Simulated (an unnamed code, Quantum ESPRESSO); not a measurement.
Entries from a set of simulations; values are calculated unless marked as measured.

```
! title: Evanescent states of CdS, zinc blende type, lattice constant set to 6.178 Å
! method: plane-wave DFT, PBE, GBRV ultrasoft pseudopotentials (and 2 further levels or steps)
! program: Quantum ESPRESSO 7.5 and the unnamed code
! settings of one run: cutoff 40 Ry, fixed occupations, nbnd 22, SCF threshold 1.00e-9 Ry, gbrv-pbe-1.5 potentials, 6×6×4 k-mesh
! notes: The gap holds only 4 points of the energy grid, so peaks are resolved roughly. A semilocal gap is too small, often by a third to a half and by more in narrow-gap crystals, so real barriers decay faster. Spin-orbit coupling is left out; depending on the atoms that carry the levels of interest, it can split and shift them by tens to hundreds of meV.
! gap on the SCF mesh: 0.74 eV
! smallest κ at mid-gap among the four k points, at the zone centre: 0.067 Å⁻¹
! peak of the smallest κ in the stop band at the zone centre: 0.068 Å⁻¹
! peak of the smallest κ in the stop band at (1/2, 0): 0.288 Å⁻¹
! peak of the smallest κ in the stop band at (1/2, 1/2): 0.433 Å⁻¹
! peak of the smallest κ in the stop band at (1/4, 0): 0.285 Å⁻¹
! energy of the peak at the zone centre, over the highest filled level: 0.32 eV
! peak at the zone centre by the unnamed code: 0.069 Å⁻¹
CELL_PARAMETERS angstrom
4.36851 0.00000 0.00000
0.00000 4.36851 0.00000
0.00000 0.00000 6.17800
ATOMIC_POSITIONS crystal
Cd 0.00000 0.00000 0.00000
S 0.50000 0.00000 0.25000
Cd 0.50000 0.50000 0.50000
S 0.00000 0.50000 0.75000
```

Measured cost of this study's runs, whether or not they are used above (PBE, CdS, 4 atoms), on shared hosts:

| program | run | k-mesh | cutoff | hardware | runs | wall time |
| --- | --- | --- | --- | --- | --- | --- |
| unnamed code | SCF and transmission | 6×6×4 | 420 eV | 2 threads of Arm Neoverse V2 | 1 | 25 s |

Each time is that of one step. Some steps read the files of earlier runs, which need not all be listed here.

[Logs are printed without paths, hosts, clocks, repeated set-up lines and the standing remarks that a program may print on its own settings, such as how far it seeks lower states.]

[Hosts, paths, dates, database ids (printed as entryN), source tags and the programs' standing remarks are cut or masked in the printed files.]

[Maps of the electrostatic potential energy from the unnamed code leave out the sawtooth potential of an applied field or a dipole correction, so their vacuum need not be flat; planar profiles and work functions include it.]
